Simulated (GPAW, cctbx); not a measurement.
## Bonding in NiSb as X-rays see it

Question: by how much does bonding change the X-ray structure factors of NiSb, how firmly does DFT give the change, and what does a routine refinement make of it?

The structure was built from the NiAs structure type, with a starting volume within about 10 % of a database entry's, and then relaxed; it need not be the stable form. All numbers below are calculated.

## 1. Find the equilibrium geometry

The density hangs on the geometry, so cell and atoms are relaxed first, with the symmetry held. The cutoff is set higher than for the density because stress converges slowly with plane waves.

Settings: GPAW 26.7.0, PBE, 570 eV, 6×6×4 k-points (along the axes of the calculation cell), Fermi–Dirac width 0.1 eV, spin-polarised, BFGS to 0.03 eV/Å.

```text
cell
1.0
     3.779188946    0.000000000    0.000000000
    -1.889594473    3.272873633    0.000000000
     0.000000000    0.000000000    5.662994270
Ni Sb
2 2
Direct
0.000000000 0.000000000 0.000000000
0.000000000 0.000000000 0.500000000
0.333333333 0.666666667 0.250000000
0.666666667 0.333333333 0.750000000
```

```console
$ OMP_NUM_THREADS=1 mpirun -n 4 gpaw python run.py > gpaw.log
```

```text
BFGS:    0      -24.231491        0.651628
BFGS:    1      -24.247833        0.601387
BFGS:    2      -24.411885        0.760464
BFGS:    3      -24.432131        0.708657
BFGS:    4      -24.447914        0.587632
BFGS:    5      -24.476790        0.294353
BFGS:    6      -24.486782        0.108548
BFGS:    7      -24.488417        0.010294
cell  3.9696 3.9696 5.1706  90.00 90.00 120.00
volume 70.559 A^3, largest force 0.000 eV/A, largest stress 0.09 GPa
```

After 7 steps the volume has changed by +0.7 % and the energy by -0.257 eV; the largest stress left is 0.09 GPa. It took 5.5 min on 4 cores of Arm Neoverse N1 (shared host), peak memory 1.1 GiB.

Relaxed structure: P6_3/mmc (no. 194), a = 3.9696 Å, b = 3.9696 Å, c = 5.1706 Å, α = 90.00°, β = 90.00°, γ = 120.00°.

```csv
atom,mult.,x,y,z
Sb1,2,1/3,2/3,1/4
Ni1,2,0,0,0
```

## 2. Density and charge transfer

X-rays see the whole electron density, so the PAW density is rebuilt with its core regions. Subtracting spherical free atoms from the same code cancels the cores and leaves the deformation density Δρ, the part due to bonding.

Settings: PBE, 450 eV, 7×7×5 k-points (along the axes of the calculation cell), Fermi–Dirac width 0.1 eV, spin-polarised; primitive cell of 4 atoms.

```console
$ OMP_NUM_THREADS=1 mpirun -n 4 gpaw python run.py > gpaw.log
```

```text
|iter:   1|       0s |  -26.384169 | +0.50 |       |  +3.0028|
|iter:   2|       3s |  -24.927687 | -1.29 | -0.97 |  +2.8674|
|iter:   3|       7s |  -24.000765 | -1.43 | -1.07 |  +2.2248|
...
|iter:  11|      32s |  -24.357625c| -6.10 | -3.71 |  -0.0004|
|iter:  12|      35s |  -24.357630c| -6.95 | -4.27c|  +0.0001|
|iter:  13|      37s |  -24.357630c| -7.71c| -4.90c|  +0.0001|
```

```text
grid (40, 40, 54)  electrons 158.000  moved by bonding 0.804 e
deformation density beyond 0.5 A of the nuclei: max 0.318, min -0.101 e/A^3
atom        x       y       z   Voronoi charge  moment
Sb1    0.3333  0.6667  0.2500      0.265       0.00
Sb2    0.6667  0.3333  0.7500      0.265       0.00
Ni3    0.0000  0.0000  0.0000     -0.265       0.00
Ni4    0.0000  0.0000  0.5000     -0.265       0.00
mean inner potential of superposed free atoms 23.439 V
total magnetic moment 0.000 muB
```

Deformation density in a plane through the shortest contact of the Ni atom at the origin, in 0.01 e/Å³ (clipped at ±99); x from -1.6 to 4.2 Å, y from 2.4 down to -2.4 Å:

```text
  .   .  -3  -5  -3  -2  -2  -2  -2  -2  -2  -3  -5  -3   .   .
  .   .  -2  -5  -3  -2  -2  -2  -2  -2  -2  -3  -5  -2   .   .
 -3  -4  -2   0   0  -1  -1  -2  -2  -1  -1   0   0  -2  -4  -3
  3   2   3   4   2   0   0   0   0   0   0   2   4   3   2   3
  4   4   3   1   2   2   1   1   1   1   2   2   1   3   4   4
  1   2  -1  -2   .  30   0   2   2   0  30   .  -2  -1   2   1
  0   2  -1   .   .   .   1   2   2   1   .   .   .  -1   2   0
  1   2   0  16   . -10  -1   2   2  -1 -10   .  16   0   2   1
  1   1   1   1   3   0   3   4   4   3   0   3   1   1   1   1
  0   0   0   0   2   4   4   2   2   4   4   2   0   0   0   0
 -2  -2  -1  -1   0   0  -2  -3  -3  -2   0   0  -1  -1  -2  -2
 -2  -2  -2  -2  -2  -4  -3   .   .  -3  -4  -2  -2  -2  -2  -2
 -2  -2  -2  -2  -3  -5  -3   .   .  -3  -5  -3  -2  -2  -2  -2
```

Atoms in or within 0.15 Å of the plane: Sb (3.9, 2.3), Sb (-1.3, 2.3), Sb (1.3, -2.3), Ni (0.0, 0.0), Ni (2.6, 0.0) Å. Dots mark points within about 0.45 Å of a nucleus; large values next to them are atomic features.

Ni gains most (-0.27 e) and Sb loses most (+0.27 e), which isn't the order of electronegativity: valence and coordination count too, and Voronoi cells cut space at the midplane whatever the atoms' sizes. Such charges fall far short of formal ones, since overlapping free atoms already put density on their neighbours. Along the shortest contact from the Ni atom at the map's origin, Ni–Ni at 2.59 Å, Δρ is +0.02 e/Å³ at the midpoint; the highest value on the line, +0.12, lies at the edge of the range, 0.5 Å from Ni, and is an atomic rather than a bond feature: little piles up between the atoms. At the midpoints of other shortest contacts it is +0.04 (Sb–Ni, 2.63 Å) e/Å³. Point values carry grid noise of about 0.01 e/Å³. The moments given at the start die out. The run needed 13 iterations, 49 s.

## 3. Structure factors

The Fourier components of Δρ, added to those of the free atoms, give the static X-ray structure factors; the Mott–Bethe relation turns them into the Fourier components V of the potential that fast electrons feel.

```text
static structure factors of the conventional cell: F in electrons, V (Mott-Bethe) in volts
   h  k  l      d  |F| table  |F| free   |F| DFT   change   |V| free  |V| DFT  change %
   1  0  0  3.4378     3.921     3.894     4.447    0.553     0.849    0.424    -50.0
   1  0  1  2.8628    73.612    73.640    73.630   -0.010     7.823    7.828      0.1
   0  0  2  2.5853    37.932    38.100    37.702   -0.398     3.430    3.603      5.0
   1  0  2  2.0662    79.891    79.655    79.701    0.046     7.584    7.571     -0.2
   1  1  0  1.9848   116.649   116.402   116.315   -0.088    10.645   10.667      0.2
   2  0  0  1.7189     2.080     1.856     1.781   -0.075     0.603    0.618      2.4
   2  0  1  1.6311    60.854    60.829    60.744   -0.085     4.754    4.768      0.3
   1  1  2  1.5743    32.932    33.103    33.104    0.001     2.076    2.076     -0.0
   1  0  3  1.5407    59.312    59.281    59.304    0.023     4.480    4.477     -0.1
   2  0  2  1.4314    67.252    67.073    67.207    0.135     5.314    5.296     -0.3
   2  1  0  1.2994     0.607     0.517     0.556    0.039     0.492    0.487     -0.9
   0  0  4  1.2926    94.576    94.433    94.514    0.082     6.900    6.891     -0.1
   2  1  1  1.2602    53.506    53.477    53.518    0.040     3.596    3.592     -0.1
   2  0  3  1.2171    52.450    52.428    52.473    0.045     3.455    3.451     -0.1
```

The largest X-ray change is +0.55 e on 100, 14.2 % of |F|. For electrons V goes as (Z − F)/g², so a change of F counts against Z − F, which is small at low angle and wherever the atoms' terms cancel: |V| of 100 moves by -50.0 % (0.85 to 0.42 V) against +14.2 % in |F|. The last three rows change by 0.08 e or less, against 0.55 e at the top: the effect is concentrated at low angle. The tabulated Hartree–Fock atoms differ from the free DFT atoms by up to 0.25 e, so the choice of reference atom matters too.

## 4. How cheap can the run be?

Cutoff and k-mesh: one is changed at a time, to find what the result needs.

| run | ΔF 100 (e) | ΔF 002 (e) | ΔF 202 (e) | q(Ni) (e) | moved (e) | time |
| --- | --- | --- | --- | --- | --- | --- |
| 450 eV 7×7×5 | +0.553 | -0.398 | +0.135 | -0.265 | 0.804 | 49 s |
| 250 eV 7×7×5 | +0.547 | -0.390 | +0.162 | -0.263 | 0.879 | 42 s |
| 350 eV 7×7×5 | +0.551 | -0.396 | +0.140 | -0.264 | 0.812 | 46 s |
| 750 eV 7×7×5 | +0.553 | -0.399 | +0.134 | -0.265 | 0.815 | 2.1 min |
| 450 eV 2×2×2 | +0.535 | -0.415 | +0.130 | -0.252 | 0.755 | 17 s |
| 450 eV 4×4×3 | +0.552 | -0.403 | +0.136 | -0.265 | 0.799 | 25 s |

Within 0.01 e of the base on all three: 450 eV 4×4×3, 350 eV 7×7×5 and 750 eV 7×7×5; the cheapest takes 0.52 of the base's time. The largest error, 0.027 e, comes with 250 eV 7×7×5. Times are from shared hosts.

## 5. What a spherical-atom refinement makes of it

Routine crystallography fits spherical atoms. To see the bias, intensities are simulated from tabulated atoms plus the DFT change ΔF, so that bonding alone can misfit (2188 reflections of the full sphere, merged to the counts below, to 0.5 Å, 1.5 % proportional noise plus counting noise, assumed isotropic U as listed, Δρ smeared by the mean U) and refined with cctbx over different ranges.

```csv
range,data,R1,GooF,U Sb1 (true 0.0046),U Ni1 (true 0.0058),largest shift (Å),"Δρ max, min (e/Å³)"
all data,137,0.0032,1.17,0.0046,0.0058,0.0000,"0.24, -0.24"
"low resolution, d > 0.84",35,0.0039,1.63,0.0047,0.0059,0.0000,"0.12, -0.19"
"high order, d < 0.75",88,0.0030,0.95,0.0046,0.0058,0.0000,"0.16, -0.23"
"occupancies free, d > 0.7",56,0.0034,1.39,0.0046,0.0060,0.0000,"0.16, -0.20"
```

With all data GooF is 1.17, diluted by the many high-angle data; the misfit shows at low resolution; the top residual peak, near noise level, lies 1.18 Å from Ni and 1.54 Å from Sb. No U is off by more than 3 s.u. at low resolution. Symmetry fixes every coordinate, so the shifts are zero by construction. With Sb1 held at 1 and the scale free, the other occupancies refine to Ni1 1.006(0.002), on sites that are all full: they absorb part of the misfit, and only ratios to the fixed site mean anything.

## 6. Answer

Bonding moves 0.80 e in the primitive cell of NiSb and changes the structure factors of the conventional cell in the table above by at most 0.55 e (100, 14.2 %). The shortest bond, Ni–Ni, has Δρ = +0.02 e/Å³ at its midpoint. Within 0.01 e of the base on all three: 450 eV 4×4×3, 350 eV 7×7×5 and 750 eV 7×7×5; the cheapest takes 0.52 of the base's time. The largest error, 0.027 e, comes with 250 eV 7×7×5. With all data GooF is 1.17, diluted by the many high-angle data. Limits: static density, frozen cores, no spin–orbit coupling.

[Outputs are excerpts: Python notices, other lines and further rows are left out; steps that failed or that the build refused (PBEsol, TPSS) are not shown.]

[Logs are printed without paths, hosts, clocks, repeated set-up lines and the standing remarks that a program may print on its own settings, such as how far it seeks lower states.]
